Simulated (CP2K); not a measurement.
**NEXAFS of trimethylphosphine oxide from linear-response TDDFT**

Wanted: line positions and strengths at the C K edge of trimethylphosphine oxide.

Program: CP2K 2026.2. Level of theory: linear-response TDDFT with core-valence separation, all-electron GAPW. Results are calculated unless marked as measured.

### 1. Starting point

Bond lengths: C1–P2 1.781 Å, P2–C3 1.781 Å, P2–C4 1.781 Å, P2–O5 1.501 Å, C1–H6 1.094 Å, C1–H7 1.094 Å, C1–H8 1.093 Å, C3–H9 1.094 Å, C3–H10 1.094 Å, C3–H11 1.094 Å, C4–H12 1.094 Å, C4–H13 1.094 Å, C4–H14 1.094 Å. Angles: C1–P2–C3 105.7°, C1–P2–C4 105.7°, C1–P2–O5 113.0°, C3–P2–C4 105.7°, C3–P2–O5 113.0°, C4–P2–O5 113.0°, P2–C1–H6 110.9°, P2–C1–H7 110.5°, P2–C1–H8 110.5°, H6–C1–H7 108.2°, H6–C1–H8 108.2°, H7–C1–H8 108.3°, P2–C3–H9 110.5°, P2–C3–H10 110.9°.

### 2. Relaxing the start structure

The start structure is a rough guess, built from the bonding pattern.

Input file run.inp:

```
&GLOBAL
  PROJECT mol
  RUN_TYPE GEO_OPT
  PRINT_LEVEL LOW
  PREFERRED_DIAG_LIBRARY SCALAPACK
&END GLOBAL
&MOTION
  &GEO_OPT
    OPTIMIZER BFGS
    MAX_ITER 60
    MAX_FORCE 6.0E-4
    MAX_DR 6.0E-3
    RMS_DR 3.0E-3
  &END GEO_OPT
&END MOTION
&FORCE_EVAL
  &DFT
    BASIS_SET_FILE_NAME BASIS_MOLOPT_UZH
    POTENTIAL_FILE_NAME POTENTIAL_UZH
    CHARGE 0
    &MGRID
      CUTOFF 320
      REL_CUTOFF 40
    &END MGRID
    &SCF
      EPS_SCF 1.0E-6
      MAX_SCF 60
    &END SCF
    &XC
      &XC_FUNCTIONAL PBE
      &END XC_FUNCTIONAL
    &END XC
  &END DFT
  &SUBSYS
    &CELL
      ABC 12 12 12
      PERIODIC XYZ
    &END CELL
    &TOPOLOGY
      &CENTER_COORDINATES
      &END CENTER_COORDINATES
    &END TOPOLOGY
    &COORD
      C     1.596100    0.091400   -0.380000
      P     0.099800   -0.195100    0.542200
      C    -0.862600   -1.328200   -0.438200
      C    -0.790000    1.347200    0.511000
      O     0.356000   -0.695800    1.934100
      H     1.370600    0.454700   -1.386600
      H     2.218600    0.837700    0.121500
      H     2.173200   -0.832900   -0.471200
      H    -1.837300   -1.504100    0.025400
      H    -1.028800   -0.930700   -1.443500
      H    -0.347400   -2.288300   -0.530900
      H    -0.957900    1.680200   -0.517200
      H    -0.227500    2.125100    1.034800
      H    -1.762800    1.238600    0.998500
    &END COORD
    &KIND C
      BASIS_SET TZV2P-MOLOPT-PBE-GTH-q4
      POTENTIAL GTH-PBE-q4
    &END KIND
    &KIND P
      BASIS_SET TZV2P-MOLOPT-PBE-GTH-q5
      POTENTIAL GTH-PBE-q5
    &END KIND
    &KIND O
      BASIS_SET TZV2P-MOLOPT-PBE-GTH-q6
      POTENTIAL GTH-PBE-q6
    &END KIND
    &KIND H
      BASIS_SET TZV2P-MOLOPT-PBE-GTH-q1
      POTENTIAL GTH-PBE-q1
    &END KIND
  &END SUBSYS
&END FORCE_EVAL
```

Started as:

```console
$ OMP_NUM_THREADS=2 cp2k.psmp -i run.inp -o run.out
```

Numbers of over 12 decimals in the logs are rounded to 6 here.

Log:

```text
 [... set-up and first SCF ...]
    13 DIIS/Diag.  0.97E-06    1.5     0.00000073       -45.0868463186 -9.12E-12
  *** SCF run converged in    13 steps ***
  Electronic density on regular grids:        -32.0000000309       -0.0000000309
  Core density on regular grids:               31.9999999976       -0.0000000024
  Total charge density on r-space grids:       -0.0000000334
  Total charge density g-space grids:          -0.0000000334
  Overlap energy of the core charge distribution:               2.74406e-06
[...]
Total charge density on r-space grids:        0.0000000335
  Total charge density g-space grids:           0.0000000335
  Overlap energy of the core charge distribution:               2.46353e-06
  Self energy of the core charge distribution:               -110.589574
  Core Hamiltonian energy:                                     32.635055
  Hartree energy:                                              46.621482
  Exchange-correlation energy:                                -13.756591
  Total energy:                                               -45.089627
 ENERGY| Total FORCE_EVAL ( QS ) energy [hartree]            -45.089627
```

It took 5.2 min on 2 threads of Intel Xeon 6975P-C (Granite Rapids), shared host; peak memory 0.98 GiB.

The optimisation converged. Bond lengths (Å): C1–P2 1.818, P2–C3 1.818, P2–C4 1.820, P2–O5 1.491, C–H 1.098.

### 3. C K edge, PBEh(45%), aug-cc-pVDZ

One atom of each bonding pattern is excited: C1 (bonded to P and 3 H), counted 3 times.

Input file run.inp:

```
&GLOBAL
  PROJECT mol
  RUN_TYPE ENERGY
  PRINT_LEVEL LOW
  PREFERRED_DIAG_LIBRARY SCALAPACK
&END GLOBAL
&FORCE_EVAL
  &DFT
    BASIS_SET_FILE_NAME EMSL_BASIS_SETS
    POTENTIAL_FILE_NAME POTENTIAL
    AUTO_BASIS RI_XAS MEDIUM
    CHARGE 0
    &MGRID
      CUTOFF 300
      REL_CUTOFF 50
      NGRIDS 5
    &END MGRID
    &QS
      METHOD GAPW
    &END QS
    &POISSON
      PERIODIC NONE
      PSOLVER WAVELET
    &END POISSON
    &SCF
      SCF_GUESS ATOMIC
      EPS_SCF 1.0E-07
      MAX_SCF 60
    &END SCF
    &XC
      &XC_FUNCTIONAL
        &HYB_GGA_XC_PBEH
          _BETA 0.45
        &END HYB_GGA_XC_PBEH
      &END XC_FUNCTIONAL
      &HF
        FRACTION 0.45
        &MEMORY
          MAX_MEMORY 6000
        &END MEMORY
      &END HF
    &END XC
    &XAS_TDP
      &DONOR_STATES
        DEFINE_EXCITED BY_INDEX
        ATOM_LIST 1
        STATE_TYPES 1s
        N_SEARCH 9
        LOCALIZE
      &END DONOR_STATES
      TAMM_DANCOFF T
      N_EXCITED 30
      GRID C 150 200
      &KERNEL
        RI_REGION 3
        &XC_FUNCTIONAL
          &HYB_GGA_XC_PBEH
            _BETA 0.45
          &END HYB_GGA_XC_PBEH
        &END XC_FUNCTIONAL
        &EXACT_EXCHANGE
          FRACTION 0.45
        &END EXACT_EXCHANGE
      &END KERNEL
    &END XAS_TDP
    &LOCALIZE
    &END LOCALIZE
  &END DFT
  &SUBSYS
    &CELL
      ABC 13 13 13
      PERIODIC NONE
    &END CELL
    &TOPOLOGY
      &CENTER_COORDINATES
      &END CENTER_COORDINATES
    &END TOPOLOGY
    &COORD
      C     1.617013    0.089360   -0.382226
      P     0.096649   -0.192892    0.573372
      C    -0.869452   -1.351267   -0.441980
      C    -0.809899    1.381705    0.476064
      O     0.338020   -0.667679    1.965857
      H     1.407248    0.444372   -1.400545
      H     2.235593    0.830548    0.140359
      H     2.178222   -0.852659   -0.436829
      H    -1.839062   -1.529465    0.040684
      H    -1.033975   -0.970614   -1.459275
      H    -0.329320   -2.305484   -0.496701
      H    -0.969330    1.704273   -0.561953
      H    -0.239669    2.153280    1.010208
      H    -1.782037    1.266522    0.972964
    &END COORD
    &KIND C
      BASIS_SET aug-cc-pVDZ
      POTENTIAL ALL
    &END KIND
    &KIND P
      BASIS_SET aug-cc-pVDZ
      POTENTIAL ALL
    &END KIND
    &KIND O
      BASIS_SET aug-cc-pVDZ
      POTENTIAL ALL
    &END KIND
    &KIND H
      BASIS_SET aug-cc-pVDZ
      POTENTIAL ALL
    &END KIND
  &END SUBSYS
&END FORCE_EVAL
```

Log:

```text
[banner, memory and clock lines left out]
 [... set-up lines ...]
 [... banner ...]
 TOTAL NUMBERS AND MAXIMUM NUMBERS
  Total number of            - Atomic kinds:                                   4
                             - Atoms:                                         14
                             - Shell sets:                                    85
                             - Shells:                                        92
                             - Primitive Cartesian functions:                155
                             - Cartesian basis functions:                    210
                             - Spherical basis functions:                    200
  Maximum angular momentum of the orbital basis functions:                     2
 SCF PARAMETERS         Density guess:                                    ATOMIC
                        max_scf:                                              60
                        max_scf_history:                                       0
                        max_diis:                                              4
                        eps_scf:                                        1.00E-07
                        eps_scf_history:                                0.00E+00
                        eps_diis:                                       1.00E-01
                        eps_eigval:                                     1.00E-05
                        level_shift [a.u.]:                             0.000000
                        Mixing method:                           DIRECT_P_MIXING
                        No outer SCF
 Extrapolation method: initial_guess
 Number of electrons:                                                         50
 Number of occupied orbitals:                                                 25
 Number of molecular orbitals:                                                25
 Number of orbital functions:                                                200
 Number of independent orbital functions:                                    200
 SCF WAVEFUNCTION OPTIMIZATION
  Step     Update method      Time    Convergence         Total energy    Change
     1 P_Mix/Diag. 0.40E+00   19.2     1.09428619      -537.2451837898 -5.37E+02
     2 P_Mix/Diag. 0.40E+00    4.4     0.52435664      -536.5893492230  6.56E-01
     3 P_Mix/Diag. 0.40E+00    4.3     0.30052188      -536.3071668849  2.82E-01
     4 P_Mix/Diag. 0.40E+00    3.9     0.16951667      -536.1827615738  1.24E-01
     5 P_Mix/Diag. 0.40E+00    3.7     0.09331119      -536.1249024528  5.79E-02
     6 DIIS/Diag.  0.30E-02    3.6     0.05277173      -536.0964067857  2.85E-02
     7 DIIS/Diag.  0.75E-03    3.6     0.00189823      -536.0628874736  3.35E-02
     8 DIIS/Diag.  0.15E-02    3.5     0.00394210      -536.0628844364  3.04E-06
     9 DIIS/Diag.  0.23E-03    3.4     0.00012449      -536.0628889288 -4.49E-06
    10 DIIS/Diag.  0.11E-03    3.4     0.00008090      -536.0628889577 -2.89E-08
    11 DIIS/Diag.  0.26E-04    3.4     0.00001245      -536.0628889676 -9.89E-09
    12 DIIS/Diag.  0.20E-04    3.5     0.00001008      -536.0628889677 -1.50E-10
    13 DIIS/Diag.  0.35E-05    3.5     0.00000114      -536.0628889678 -1.12E-10
    14 DIIS/Diag.  0.43E-06    3.7     0.00000083      -536.0628889678 -5.46E-12
    15 DIIS/Diag.  0.13E-06    3.4     0.00000010      -536.0628889678 -4.55E-13
    16 DIIS/Diag.  0.59E-07    3.4     0.00000004      -536.0628889678 -1.14E-13
  *** SCF run converged in    16 steps ***
  Electronic density on regular grids:        -35.9177960790       14.0822039210
  Core density on regular grids:               50.0000000000       -0.0000000000
  Hard and soft densities (Lebedev):         -201.4924780083     -187.4102742467
  Total Rho_soft + Rho1_hard - Rho1_soft      -49.9999998406
  Total charge density (r-space):               0.0000001594
  Total Rho_soft + Rho0_soft (g-space):         0.0000001718
  Overlap energy of the core charge distribution:               7.02625e-06
  Self energy of the core charge distribution:               -320.550366
  Core Hamiltonian energy:                                   -217.556469
  Hartree energy:                                             100.339047
  Exchange-correlation energy:                                -10.062774
  Hartree-Fock Exchange energy:                               -22.365660
  GAPW| Exc from hard and soft atomic rho1:                   -18.849769
  GAPW| local Eh = 1 center integrals:                        -47.016906
  Total energy:                                              -536.062889
  !===========================================================================!
  !                              XAS TDP                                      !
  !    Starting TDDFPT driven X-rays absorption spectroscopy calculations     !
  !===========================================================================!
  # Create and initialize the XAS_TDP environment
 LOCALIZE| The spread relative to a set of orbitals is computed
 LOCALIZE| Orbitals to be localized: Those with index between          1 and        9
 LOCALIZE| Spread defined by the Berry phase operator
 LOCALIZE| Optimal unitary transformation generated by Jacobi algorithm
  XAS_TDP| Reference calculation: Restricted Closed-Shell Kohn-Sham
  XAS_TDP| Tamm-Dancoff Approximation (TDA): On
  XAS_TDP| Transition Dipole Representation: VELOCITY
  XAS_TDP| EPS_PGF_XAS: 1.0E-05 (= EPS_PGF_ORB)
  XAS_TDP| EPS_FILTER: 1.0E-10
  XAS_TDP| Radial Grid(s) Info: Kind,  na,  nr
                                   C, 150, 200
  XAS_TDP| RI Region's Radius:  3.00 Ang
  XAS_TDP| XC Kernel Functional(s) used for the kernel:
 [... set-up lines ...]
  XAS_TDP| Exact Exchange Kernel: Yes
  EXACT_EXCHANGE| Scale: 0.450
  EXACT_EXCHANGE| Potential : Coulomb
  EXACT_EXCHANGE| EPS_SCREENING: 1.0E-08
  XAS_TDP| Overlap matrix occupation:  1.00
  # Localizing core orbitals for better identification
    Spread Functional     sum_in -w_i ln(|z_in|^2)    sum_in w_i(1-|z_in|^2)
                          sum_in w_i(1-|z_in|^2)/n
    Initial Spread (Berry) :                 4.2142124219        4.1375582715
                                             0.4597286968
    Localization by iterative Jacobi rotation
    Localization  for spin   1 converged in    818 iterations
    Spread Functional     sum_in -w_i ln(|z_in|^2)    sum_in w_i(1-|z_in|^2)
                          sum_in w_i(1-|z_in|^2)/n
    Total Spread (Berry) :                   1.3172982108        1.3144519935
                                             0.1460502215
  # Diagonalize localized MOs wrt the KS matrix in the subspace of each excited
    atom for better donor state identification.
  # Assign the relevant subset of the    9  lowest energy MOs to excited atoms
                    Associated    Associated        Distance to   MO spread (Ang^2)
  Spin  MO index    atom index     atom kind    MO center (Ang)   -w_i ln(|z_ij|^2)
     1         5             1             C          1.901E-05           2.757E-02
  # Integrating the xc kernel on the atomic grids ...
      Excited atom, natoms in RI_REGION:
                 1                    8
  # Computing the RI 3-center Coulomb integrals ...
  # Computing the RI 3-center Exchange integrals for batch    1(/   1) of 1 atoms of kind: C
  # Start of calculations for donor state of type 1s for atom   1 of kind C
    The following localized MO(s) have been associated with the donor state(s)
    based on the overlap with the components of a minimal STO basis:
                                             Spin   MO index     overlap(sum)
                                                1          5          0.99208
    The next best overlap for spin 1 is 0.00000 for MO with index    1
    Mulliken population analysis retricted to the associated MO(s) yields:
                                                  Spin  MO index     charge
                                                     1         5      0.992
    Calculations done:
    First singlet XAS excitation energy (eV):                283.765007
  !===========================================================================!
  !     End of TDDFPT driven X-rays absorption spectroscopy calculations      !
  !===========================================================================!
 ENERGY| Total FORCE_EVAL ( QS ) energy [hartree]           -536.062889
```

Run time: 82 s. Hardware: 2 threads; peak memory 2.1 GiB.

200 basis functions. The leading line of an atom is its first one with 35 % of the strongest within 2.5 eV of its lowest line over the strength cut. The first lines with a strength over 0.0015, states within 0.01 eV together:

```tsv
atom	energy (eV)	states	strength, one atom
C1 (bonded to P and 3 H), 3 alike	283.76	1	0.0063
	284.51	1	0.0189
	284.67	1	0.0216
	285.14	1	0.0016
	285.22	1	0.0199
	286.00	1	0.0027
	286.11	1	0.0022
```

On this uncorrected scale the thresholds (GW2X ionisation energy less its shift, from the run below) lie at C1 286.1 eV; lines above them are discretised continuum.

Broadened with Gaussians of full width 0.5 eV, alike atoms added (oscillator strength per eV; rows of zeros left out):

```tsv
E (eV)	sum
283.25	0.002
283.50	0.016
283.75	0.035
284.00	0.026
284.25	0.071
284.50	0.196
284.75	0.180
285.00	0.119
285.25	0.129
285.50	0.058
285.75	0.023
286.00	0.034
286.25	0.046
286.50	0.100
286.75	0.135
287.00	0.107
287.25	0.106
287.50	0.088
287.75	0.066
288.00	0.058
288.25	0.025
288.50	0.028
288.75	0.040
289.00	0.022
289.25	0.007
```

### 4. GW2X correction, C K edge

Changed: GW2X switched on. The orbitals of the earlier run with this functional and basis are copied in, so most of the SCF is skipped.

run.inp: that of step 3 with these lines changed.

```diff
@@ -25,3 +25,3 @@
     &SCF
-      SCF_GUESS ATOMIC
+      SCF_GUESS RESTART
       EPS_SCF 1.0E-07
@@ -64,2 +64,4 @@
       &END KERNEL
+      &GW2X
+      &END GW2X
     &END XAS_TDP
```

Log:

```text
 [... SCF ...]
 Total energy:                                              -536.062889
 [...]
  # Start of calculations for donor state of type 1s for atom   1 of kind C
    The following localized MO(s) have been associated with the donor state(s)
    based on the overlap with the components of a minimal STO basis:
                                             Spin   MO index     overlap(sum)
                                                1          5          0.99208
    The next best overlap for spin 1 is 0.00000 for MO with index    1
    Mulliken population analysis retricted to the associated MO(s) yields:
                                                  Spin  MO index     charge
                                                     1         5      0.992
    - GW2X correction for donor MO with spin  1 and MO index    5:
                             iteration                convergence (eV)
                                     1                       11.515721
                                     2                        1.522016
                                     3                        0.012496
                                     4                        0.000001
      Final GW2X shift for this donor MO (eV):   6.044012
    Calculations done:
    First singlet XAS excitation energy (eV):                289.809019
    Ionization potentials for XPS (GW2X):                    292.121110
  !===========================================================================!
  !     End of TDDFPT driven X-rays absorption spectroscopy calculations      !
  !===========================================================================!
 ENERGY| Total FORCE_EVAL ( QS ) energy [hartree]           -534.486153
```

Run time: 27 s. Hardware: 2 threads; peak memory 2.1 GiB.

The closing ENERGY line (-534.486 Ha) differs from the SCF total energy (-536.063 Ha); it is printed after the GW2X step and isn't used here.

Against PBEh(45%) in aug-cc-pVDZ, the leading line moves by +6.05 eV, to 290.56 eV.

```tsv
atom	GW2X shift (eV)	core ionisation energy (eV)	leading line (eV)	term value (eV)
C1	6.04	292.12	290.56	1.56
```

### 5. Another functional, C K edge

Changed: functional from PBEh(45%) to PBE0.

run.inp: that of step 3 with these lines changed.

```diff
@@ -32,3 +32,2 @@
         &HYB_GGA_XC_PBEH
-          _BETA 0.45
         &END HYB_GGA_XC_PBEH
@@ -36,3 +35,3 @@
       &HF
-        FRACTION 0.45
+        FRACTION 0.25
         &MEMORY
@@ -57,3 +56,2 @@
           &HYB_GGA_XC_PBEH
-            _BETA 0.45
           &END HYB_GGA_XC_PBEH
@@ -61,3 +59,3 @@
         &EXACT_EXCHANGE
-          FRACTION 0.45
+          FRACTION 0.25
         &END EXACT_EXCHANGE
```

Log:

```text
 [... SCF ...]
 Total energy:                                              -536.011722
 [...]
  # Start of calculations for donor state of type 1s for atom   1 of kind C
    The following localized MO(s) have been associated with the donor state(s)
    based on the overlap with the components of a minimal STO basis:
                                             Spin   MO index     overlap(sum)
                                                1          5          0.99077
    The next best overlap for spin 1 is 0.00000 for MO with index    1
    Mulliken population analysis retricted to the associated MO(s) yields:
                                                  Spin  MO index     charge
                                                     1         5      0.990
    Calculations done:
    First singlet XAS excitation energy (eV):                277.230078
  !===========================================================================!
  !     End of TDDFPT driven X-rays absorption spectroscopy calculations      !
  !===========================================================================!
 ENERGY| Total FORCE_EVAL ( QS ) energy [hartree]           -536.011722
```

Run time: 73 s. Hardware: 2 threads; peak memory 2.1 GiB; 2.1 min of CPU time.

For C1 the rule picks another line of the list in the two runs, so no shift is given.

(Continued in part 2 of 2.)

[Banner, clock and machine lines of the logs are left out without a mark of their own.]

[Logs are printed without paths, hosts, clocks, repeated set-up lines and the standing remarks that a program may print on its own settings, such as how far it seeks lower states.]

[Hosts, paths, dates, database ids (printed as entryN), source tags and the programs' standing remarks are cut or masked in the printed files.]
